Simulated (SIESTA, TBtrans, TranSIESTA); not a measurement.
# 5 layers of Pb in Ca(100), on the host's in-plane sites: electron transport

Aim: the current through 5 layers of Pb in Ca(100), on the host's in-plane sites as the bias grows, with the potential solved under bias. The current runs along the third cell vector; the first and last atoms are layers of the leads.

Method: PBE, numerical atomic orbitals (SZP), PseudoDojo norm-conserving files converted to PSML; Green functions with half-infinite leads, in the first sound run; inputs show where later runs differ, in SIESTA 5.4.2, TranSIESTA 5.4.2 and TBtrans 5.4.2.

### 1. The structure

The cell holds 18 atoms: 13 Ca and 5 Pb. Its edges and angles: a = 3.903 Å, b = 3.903 Å, c = 46.322 Å, α = 90.0°, β = 90.0°, γ = 90.0°. Regions: left electrode layer, 4 atoms (4 Ca); scattering region, 10 atoms (5 Ca and 5 Pb); right electrode layer, 4 atoms (4 Ca). The structure's axis is c.

Structure file:

```xyz
18
Lattice="3.9032 0.0000 0.0000 0.0000 3.9032 0.0000 0.0000 0.0000 46.3216" Properties=species:S:1:pos:R:3 pbc="T T T"
Ca    0.0000    0.0000    1.3800
Ca    1.9516    1.9516    4.1400
Ca    0.0000    0.0000    6.9000
Ca    1.9516    1.9516    9.6600
Ca    0.0000    0.0000   12.4200
Ca    1.9516    1.9516   15.1800
Pb    0.0000    0.0000   17.6042
Pb    1.9516    1.9516   19.6925
Pb    0.0000    0.0000   21.7808
Pb    1.9516    1.9516   23.8691
Pb    0.0000    0.0000   25.9574
Ca    1.9516    1.9516   28.3816
Ca    0.0000    0.0000   31.1416
Ca    1.9516    1.9516   33.9016
Ca    0.0000    0.0000   36.6616
Ca    1.9516    1.9516   39.4216
Ca    0.0000    0.0000   42.1816
Ca    1.9516    1.9516   44.9416
```

### 2. Bulk run of the lead

The half-infinite leads enter through self-energies, which come from the Hamiltonian of one bulk principal layer. This run also gives the lead's Fermi level, to which the junction is matched.

ELEC.fdf reads:

```
SystemLabel ELEC
NumberOfAtoms 4
NumberOfSpecies 2
%block ChemicalSpeciesLabel
  1 20 Ca
  2 82 Pb
%endblock ChemicalSpeciesLabel
LatticeConstant 1.0 Ang
%block LatticeVectors
  3.903229 0.000000 0.000000
  0.000000 3.903229 0.000000
  0.000000 0.000000 11.040000
%endblock LatticeVectors
AtomicCoordinatesFormat Ang
%block AtomicCoordinatesAndAtomicSpecies
  0.000000 0.000000 1.380000 1
  1.951615 1.951615 4.140000 1
  0.000000 0.000000 6.900000 1
  1.951615 1.951615 9.660000 1
%endblock AtomicCoordinatesAndAtomicSpecies
XC.Functional GGA
XC.Authors PBE
PAO.BasisSize SZP
PAO.EnergyShift 0.01 Ry
PAO.SplitNorm 0.15
Mesh.Cutoff 300 Ry
ElectronicTemperature 300 K
Spin non-polarized
MaxSCFIterations 200
SCF.MustConverge true
SCF.DM.Tolerance 0.0001
SCF.H.Tolerance 0.001 eV
SCF.Mixer.Method Pulay
SCF.Mixer.Weight 0.05
SCF.Mixer.History 10
WriteMullikenPop 1
%block kgrid.MonkhorstPack
  8 0 0 0.0
  0 8 0 0.0
  0 0 10 0.0
%endblock kgrid.MonkhorstPack
Diag.ParallelOverK true
TS.HS.Save true
TS.DE.Save true
```

On the command line:

```console
$ OMP_NUM_THREADS=1 mpirun -n 4 siesta ELEC.fdf > main.lead.out
```

The log of the run:

```text
[set-up: chosen lines alone; mixer, timer, moment and ruler lines and repeats of a warning are left out throughout]
                           *  WELCOME TO SIESTA  *
reinit: Reading from file ELEC.fdf
reinit: System Label: ELEC
Semicore shell(s) with  8 electrons included in the valence for Ca
Semicore shell(s) with 10 electrons included in the valence for Pb
%block PAO.Basis                 # Define Basis set
# WARNING: This information might be incomplete!
Ca                    4                    # Species label, number of l-shells
 n=3   0   1                         # n, l, Nzeta
   3.189
   1.000
 n=4   0   1                         # n, l, Nzeta
   8.412
   1.000
 n=3   1   1                         # n, l, Nzeta
   3.626
   1.000
 n=4   1   1                         # n, l, Nzeta
   8.412
   1.000
Pb                    4                    # Species label, number of l-shells
 n=6   0   1                         # n, l, Nzeta
   5.458
   1.000
 n=6   1   1                         # n, l, Nzeta
   7.641
   1.000
 n=5   2   1                         # n, l, Nzeta
   3.677
   1.000
 n=6   2   1                         # n, l, Nzeta
   7.641
   1.000
%endblock PAO.Basis
siesta: System type = bulk
initatomlists: Number of atoms, orbitals, and projectors:      4    32    72
redata: Spin configuration                          = none
redata: Mesh Cutoff                                 =   300.0000 Ry
redata: Max. number of SCF Iter                     =      200
Total number of electrons:    40.000000
siesta: k-grid: Number of k-points = 360
Attempting to read DM from file... Failed...
InitMesh: MESH = 48 x 48 x 120 = 276480
InitMesh: Mesh cutoff (required, used) =   300.000   326.532 Ry
[...]
iscf     Eharris(eV)        E_KS(eV)     FreeEng(eV)     dDmax    Ef(eV) dHmax(eV)
   scf:    1    -4199.655675    -4207.979536    -4207.985337  1.305430 -2.948979  2.135382
   scf:    2    -4208.019726    -4207.999689    -4208.005502  0.003885 -2.954759  2.005188
   scf:    3    -4208.263691    -4208.143851    -4208.149760  0.056794 -3.039157  0.021827
   scf:    4    -4208.138941    -4208.141601    -4208.147514  0.007561 -3.053070  0.256716
   scf:    5    -4208.145751    -4208.143860    -4208.149775  0.007002 -3.044293  0.001951
mix: Pulay -- inversion failed, > SVD [rank/size] 2 / 4
   scf:    6    -4208.143860    -4208.143860    -4208.149775  0.000053 -3.044227  0.000027
SCF Convergence by DM+H criterion
max |DM_out - DM_in|         :     0.0000531250
max |H_out - H_in|      (eV) :     0.0000274569
SCF cycle converged after 6 iterations
[...]
siesta: E_KS(eV) =            -4208.1439
[...]
Max    0.000001    constrained
[...]
siesta: Final energy (eV):
siesta:  Band Struct. =   -1072.708229
siesta:       Kinetic =    1412.627104
siesta:       Hartree =    1054.206553
siesta:         Edftu =       0.000000
siesta:       Eso     =       0.000000
siesta:    Ext. field =       0.000000
siesta:         Exch. =    -735.370581
siesta:         Corr. =     -53.418016
siesta:     Bulk bias =       0.000000
siesta:   Exch.-corr. =    -788.788597
siesta:  Ion-electron =   -3851.052616
siesta:       Ion-ion =   -2035.136305
siesta:       Ekinion =       0.000000
siesta: D3 dispersion =       0.000000
siesta:         Total =   -4208.143860
siesta:         Fermi =      -3.044227
[...]
WARNING: BASIS_ENTHALPY and BASIS_HARRIS_ENTHALPY files are deprecated. They will be removed in future releases.
[...]
Mulliken Atomic Populations:
Atom #   charge [q] valence [e]  Species
     1    -0.000000   10.000000  Ca
     2     0.000000   10.000000  Ca
     3    -0.000000   10.000000  Ca
     4     0.000000   10.000000  Ca
--------------------
 Total    -0.000000
[...]
Job completed
Job completed
```

Run time: 3.7 s. Hardware: 4 MPI ranks of Arm Neoverse V1, shared host; peak memory 0.73 GiB.

This step gave:

```yaml
free_energy: -4208.1498 eV
fermi_energy: -3.044 eV
orbitals: 32
largest_coupling_past_the_next_principal_layer: 0 eV
```

SIESTA lists orbital radii in bohr. The longest on the lead's atoms, 8.41 bohr, is 4.45 Å, so two such orbitals overlap up to 8.90 Å; the nearest atoms of layers two apart are 14.07 Å apart. The projectors of the pseudopotentials let the Hamiltonian reach a little farther than the overlap.

A principal layer may touch only the next one. The stored Hamiltonian has no element past the next layer.

### 3. The junction at zero bias

This step: PBE, numerical atomic orbitals (SZP), PseudoDojo norm-conserving files converted to PSML; open system by non-equilibrium Green functions (TranSIESTA 5.4.2).

The scattering region is made self-consistent with the leads attached; the density comes from a contour in the complex plane, and the charge is free to flow in or out.

DEV.fdf reads:

```
SystemLabel DEV
NumberOfAtoms 18
NumberOfSpecies 2
%block ChemicalSpeciesLabel
  1 20 Ca
  2 82 Pb
%endblock ChemicalSpeciesLabel
LatticeConstant 1.0 Ang
%block LatticeVectors
  3.903229 0.000000 0.000000
  0.000000 3.903229 0.000000
  0.000000 0.000000 46.321570
%endblock LatticeVectors
AtomicCoordinatesFormat Ang
%block AtomicCoordinatesAndAtomicSpecies
  0.000000 0.000000 1.380000 1
  1.951615 1.951615 4.140000 1
  0.000000 0.000000 6.900000 1
  1.951615 1.951615 9.660000 1
  0.000000 0.000000 12.420000 1
  1.951615 1.951615 15.180000 1
  0.000000 0.000000 17.604157 2
  1.951615 1.951615 19.692471 2
  0.000000 0.000000 21.780785 2
  1.951615 1.951615 23.869099 2
  0.000000 0.000000 25.957413 2
  1.951615 1.951615 28.381570 1
  0.000000 0.000000 31.141570 1
  1.951615 1.951615 33.901570 1
  0.000000 0.000000 36.661570 1
  1.951615 1.951615 39.421570 1
  0.000000 0.000000 42.181570 1
  1.951615 1.951615 44.941570 1
%endblock AtomicCoordinatesAndAtomicSpecies
XC.Functional GGA
XC.Authors PBE
PAO.BasisSize SZP
PAO.EnergyShift 0.01 Ry
PAO.SplitNorm 0.15
Mesh.Cutoff 300 Ry
ElectronicTemperature 300 K
Spin non-polarized
MaxSCFIterations 200
SCF.MustConverge true
SCF.DM.Tolerance 0.002
SCF.H.Tolerance 0.03 eV
TS.SCF.DM.Tolerance 0.0001
TS.SCF.H.Tolerance 2.205e-04 Ry
SCF.Mixer.Method Pulay
SCF.Mixer.Weight 0.05
SCF.Mixer.History 10
WriteMullikenPop 1
%block kgrid.MonkhorstPack
  8 0 0 0.0
  0 8 0 0.0
  0 0 2 0.0
%endblock kgrid.MonkhorstPack
%block TS.Elecs
  Left
  Right
%endblock TS.Elecs
%block TS.Elec.Left
  HS ELEC.TSHS
  DM-init bulk
  chemical-potential Left
  semi-inf-direction -A3
  electrode-position 1
  bulk true
  Eta 0.0001 eV
  Out-of-core true
  tbt.Out-of-core false
%endblock TS.Elec.Left
%block TS.Elec.Right
  HS ELEC.TSHS
  DM-init bulk
  chemical-potential Right
  semi-inf-direction +A3
  electrode-position end -1
  bulk true
  Eta 0.0001 eV
  Out-of-core true
  tbt.Out-of-core false
%endblock TS.Elec.Right
%block TS.ChemPots
  Left
  Right
%endblock TS.ChemPots
%block TS.ChemPot.Left
  mu V/2
  contour.eq
    begin
      C-Left
      T-Left
    end
%endblock TS.ChemPot.Left
%block TS.Contour.C-Left
  part circle
  from -70.0 eV + V/2 to -10 kT + V/2
  points 40
  method g-legendre
%endblock TS.Contour.C-Left
%block TS.Contour.T-Left
  part tail
  from prev to inf
  points 10
  method g-fermi
%endblock TS.Contour.T-Left
%block TS.ChemPot.Right
  mu -V/2
  contour.eq
    begin
      C-Right
      T-Right
    end
%endblock TS.ChemPot.Right
%block TS.Contour.C-Right
  part circle
  from -70.0 eV - V/2 to -10 kT - V/2
  points 40
  method g-legendre
%endblock TS.Contour.C-Right
%block TS.Contour.T-Right
  part tail
  from prev to inf
  points 10
  method g-fermi
%endblock TS.Contour.T-Right
TS.Elecs.Neglect.Principal true
TS.Contours.Eq.Pole 2.5 eV
%block TS.Contours.nEq
  neq
%endblock TS.Contours.nEq
%block TS.Contour.nEq.neq
  part line
  from -|V|/2 - 5 kT to |V|/2 + 5 kT
  delta 0.02 eV
  method mid-rule
%endblock TS.Contour.nEq.neq
Diag.ParallelOverK true
SaveElectrostaticPotential true
DM.UseSaveDM true
SolutionMethod transiesta
TS.Voltage 0 eV
TS.SCF.dQ.Converge false
TS.Contours.nEq.Eta 0.005 eV
```

On the command line:

```console
$ OMP_NUM_THREADS=1 mpirun -n 4 siesta DEV.fdf > main.scf0.out
```

The log of the run:

```text
[set-up: chosen lines alone; mixer, timer, moment and ruler lines and repeats of a warning are left out throughout]
                           *  WELCOME TO SIESTA  *
reinit: Reading from file DEV.fdf
reinit: System Label: DEV
Semicore shell(s) with  8 electrons included in the valence for Ca
Semicore shell(s) with 10 electrons included in the valence for Pb
# WARNING: This information might be incomplete!
siesta: System type = bulk
initatomlists: Number of atoms, orbitals, and projectors:     18   174   324
redata: Spin configuration                          = none
redata: Mesh Cutoff                                 =   300.0000 Ry
redata: Max. number of SCF Iter                     =      200
Total number of electrons:   200.000000
siesta: k-grid: Number of k-points = 77
Electrode: Left has very few k-points in the semi-infinite direction, at least 20 is recommended.
ts: Voltage                                         =    0.0000 Volts
ts: Electronic temperature                          =  300.000000 K
ts: Solution method                                 =    BTD
ts:           >> Electrodes <<
ts: >> Left
ts:   Semi-infinite direction for electrode         = negative wrt. E3
ts:   Chemical shift                                =    0.000000 eV
ts:   Electronic temperature                        =  300.000000 K
ts:   Bulk H, S in electrode region                 =    T
ts: >> Right
ts:   Semi-infinite direction for electrode         = positive wrt. E3
ts:   Chemical shift                                =    0.000000 eV
ts:   Electronic temperature                        =  300.000000 K
ts:   Bulk H, S in electrode region                 =    T
ts:            >> Residual contour <<
ts:    Number of poles                              =   16
ts:          >> Equilibrium contour <<
 Left principal cell is perfect!
 Right principal cell is perfect!
Attempting to read DM, EDM from TSDE file... Failed...
Attempting to read DM from file... Failed...
transiesta: Initialization run using siesta
InitMesh: MESH = 48 x 48 x 486 = 1119744
InitMesh: Mesh cutoff (required, used) =   300.000   304.234 Ry
[...]
iscf     Eharris(eV)        E_KS(eV)     FreeEng(eV)     dDmax    Ef(eV) dHmax(eV)
   scf:    1   -23223.929086   -23246.710376   -23246.731154  1.501932 -2.963347  7.933016
   scf:    2   -23199.604365   -23232.742634   -23232.765384  0.044259 -2.758522 59.344460
   scf:    3   -23250.819763   -23246.915463   -23246.937573  0.034652 -2.943721 11.380154
   scf:    4   -23247.654721   -23247.400363   -23247.421947  0.008512 -2.962081  4.716175
   scf:    5   -23248.404859   -23247.951501   -23247.974446  0.035403 -3.042869  4.093416
   scf:    6   -23248.284021   -23248.227909   -23248.251513  0.043287 -3.187829  3.043730
   scf:    7   -23248.269127   -23248.274124   -23248.297827  0.006669 -3.188789  1.159665
   scf:    8   -23248.272487   -23248.284650   -23248.308387  0.005130 -3.187405  0.942314
   scf:    9   -23248.265517   -23248.289532   -23248.312921  0.005387 -3.193575  1.299846
   scf:   10   -23248.209851   -23248.276693   -23248.300132  0.002898 -3.188666  2.088327
   scf:   11   -23248.296769   -23248.299301   -23248.322449  0.003486 -3.200541  0.209713
   scf:   12   -23248.292958   -23248.297679   -23248.320805  0.001016 -3.198328  0.623601
   scf:   13   -23248.300115   -23248.299660   -23248.322770  0.000518 -3.200201  0.082642
   scf:   14   -23248.299723   -23248.299727   -23248.322826  0.000252 -3.201211  0.064557
   scf:   15   -23248.299775   -23248.299762   -23248.322861  0.000379 -3.201290  0.021809
SCF Convergence by DM+H criterion
max |DM_out - DM_in|         :     0.0003792846
max |H_out - H_in|      (eV) :     0.0218092228
SCF cycle converged after 15 iterations
[...]
*  WELCOME TO TRANSIESTA  *
[...]
transiesta: Initializing bulk DM in electrodes.
[...]
transiesta: Charge distribution, target =    200.00000
Total charge                  [Q]  :    200.01982
Device                        [D]  :    119.53770
Left                          [E1] :    39.53605
Left                 / device [C1] :     0.48038
Right                         [E2] :    39.53605
Right                / device [C2] :     0.46570
Other                         [O]  :      0.46395
Excess charge                [dQ]  :  1.98249E-02
ts-q:         D        E1        C1        E2        C2         dQ
ts-q:   119.691    39.536     0.491    39.536     0.486  0.204E+00
[...]
iscf     Eharris(eV)        E_KS(eV)     FreeEng(eV)     dDmax    Ef(eV) dHmax(eV)
ts-scf:    1   -26802.961618   -26802.905085   -26802.905085  0.010189 -3.201290  4.661369
ts-q:   118.272    39.536     0.328    39.536     0.365 -0.150E+01
ts-scf:    2   -26721.428959   -26787.112236   -26787.112236  0.062583 -3.201290 44.527339
ts-q:   119.504    39.536     0.463    39.536     0.457 -0.393E-01
ts-scf:    3   -26808.392185   -26801.930261   -26801.930261  0.049985 -3.201290  0.987257
ts-q:   119.521    39.536     0.464    39.536     0.470 -0.903E-02
ts-scf:    4   -26802.248136   -26802.098764   -26802.098764  0.005049 -3.201290  0.974567
ts-q:   119.525    39.536     0.469    39.536     0.468 -0.164E-02
ts-scf:    5   -26802.188989   -26802.147498   -26802.147498  0.002317 -3.201290  0.313157
ts-q:   119.535    39.536     0.468    39.536     0.466  0.447E-02
ts-scf:    6   -26802.149672   -26802.149352   -26802.149352  0.000701 -3.201290  0.241492
ts-q:   119.531    39.536     0.468    39.536     0.466  0.161E-03
ts-scf:    7   -26802.121779   -26802.135988   -26802.135988  0.000343 -3.201290  0.030847
ts-q:   119.538    39.536     0.467    39.536     0.464  0.500E-02
ts-scf:    8   -26802.136839   -26802.136813   -26802.136813  0.000834 -3.201290  0.338008
ts-q:   119.530    39.536     0.468    39.536     0.465 -0.135E-02
ts-scf:    9   -26802.117431   -26802.128261   -26802.128261  0.000526 -3.201290  0.125640
ts-q:   119.522    39.536     0.469    39.536     0.465 -0.791E-02
ts-scf:   10   -26802.093461   -26802.112465   -26802.112465  0.000569 -3.201290  0.544952
ts-q:   119.537    39.536     0.469    39.536     0.465  0.647E-02
ts-scf:   11   -26802.194646   -26802.154511   -26802.154511  0.000932 -3.201290  0.155202
ts-q:   119.537    39.536     0.467    39.536     0.464  0.431E-02
ts-scf:   12   -26802.113390   -26802.134063   -26802.134063  0.000540 -3.201290  0.272892
ts-q:   119.532    39.536     0.468    39.536     0.464  0.104E-04
ts-scf:   13   -26802.116217   -26802.125599   -26802.125599  0.000385 -3.201290  0.003495
ts-q:   119.532    39.536     0.468    39.536     0.464  0.566E-04
ts-scf:   14   -26802.126396   -26802.125995   -26802.125995  0.000007 -3.201290  0.001849
SCF Convergence by DM+H criterion
max |DM_out - DM_in|         :     0.0000073866
max |H_out - H_in|      (eV) :     0.0018494351
     Q(TS) - Q(dev)          :     0.0000565649
SCF cycle converged after 14 iterations
[...]
siesta: E_KS(eV) =           -23248.2090
[...]
Max    0.586341    constrained
[...]
Max    0.586341    constrained
[...]
transiesta: Charge distribution, target =    200.00000
Total charge                  [Q]  :    200.00006
Device                        [D]  :    119.53221
Left                          [E1] :    39.53605
Left                 / device [C1] :     0.46768
Right                         [E2] :    39.53605
Right                / device [C2] :     0.46411
Other                         [O]  :      0.46395
Excess charge                [dQ]  :  5.65649E-05
[...]
siesta: Final energy (eV):
siesta:  Band Struct. =   -4691.594527
siesta:       Kinetic =    9261.539890
siesta:       Hartree =   19314.234311
siesta:         Edftu =       0.000000
siesta:       Eso     =       0.000000
siesta:    Ext. field =       0.000000
siesta:         Exch. =   -4932.007383
siesta:         Corr. =    -347.275791
siesta:     Bulk bias =       0.000000
siesta:   Exch.-corr. =   -5279.283174
siesta:  Ion-electron =  -48626.622456
siesta:       Ion-ion =    2081.922414
siesta:       Ekinion =       0.000000
siesta: D3 dispersion =       0.000000
siesta:         Total =  -23248.209015
ts:         E-dN  =       0.000000
ts:     Band Stru =   -2531.719886
ts:       Kinetic =    6438.104066
ts:      Ion-elec =  -49357.103613
ts:         Total =  -26802.125995
siesta:         Fermi =      -3.201290
siesta: Atomic forces (eV/Ang):
siesta:      1    0.000001    0.000001   -0.000111
siesta:      2   -0.000001   -0.000001   -0.000449
siesta:      3    0.000001    0.000001   -0.016027
siesta:      4   -0.000001   -0.000001    0.015655
siesta:      5    0.000001    0.000001   -0.048289
siesta:      6   -0.000001   -0.000000    0.586341
siesta:      7    0.000001    0.000001   -0.240547
siesta:      8   -0.000001   -0.000001   -0.049027
siesta:      9    0.000001    0.000001   -0.000722
siesta:     10   -0.000001   -0.000001    0.049286
siesta:     11    0.000001    0.000001    0.240318
siesta:     12   -0.000001   -0.000001   -0.586252
siesta:     13    0.000001    0.000001    0.053707
siesta:     14   -0.000001   -0.000001   -0.010075
siesta:     15    0.000001    0.000001   -0.009504
siesta:     16   -0.000001   -0.000001    0.015190
siesta:     17    0.000001    0.000001    0.000354
siesta:     18   -0.000001   -0.000001   -0.000027
siesta: ----------------------------------------
siesta:    Tot   -0.000000   -0.000000   -0.000181
[...]
WARNING: BASIS_ENTHALPY and BASIS_HARRIS_ENTHALPY files are deprecated. They will be removed in future releases.
[...]
Mulliken Atomic Populations:
Atom #   charge [q] valence [e]  Species
     1    -0.000000   10.000000  Ca
     2     0.000000   10.000000  Ca
     3     0.000541    9.999459  Ca
     4    -0.002405   10.002405  Ca
     5     0.024043    9.975957  Ca
     6     0.205619    9.794381  Ca
     7    -0.175686   14.175686  Pb
     8    -0.054037   14.054037  Pb
     9     0.003549   13.996451  Pb
    10    -0.054101   14.054101  Pb
    11    -0.175774   14.175774  Pb
    12     0.206909    9.793091  Ca
    13     0.012200    9.987800  Ca
    14     0.009166    9.990834  Ca
    15    -0.001082   10.001082  Ca
    16     0.001001    9.998999  Ca
    17    -0.000000   10.000000  Ca
    18     0.000000   10.000000  Ca
--------------------
 Total    -0.000057
[...]
Job completed
Job completed
```

The job ended after 56 s (4 MPI ranks; peak memory 1.1 GiB).

This step gave:

```yaml
orbitals: 174
excess_charge_of_the_open_region: 5.66e-5 e
```

The open region is not held to a fixed charge; it ends 5.7e-5 electron over neutrality, which is small.

[end of part 1 of 4]

[Logs are printed without paths, hosts, clocks, repeated set-up lines and the standing remarks that a program may print on its own settings, such as how far it seeks lower states.]

[Hosts, paths, dates, database ids (printed as entryN), source tags and the programs' standing remarks are cut or masked in the printed files.]

[The hand estimate by Mott's formula is printed only where it lies within 25 % of the full integral.]
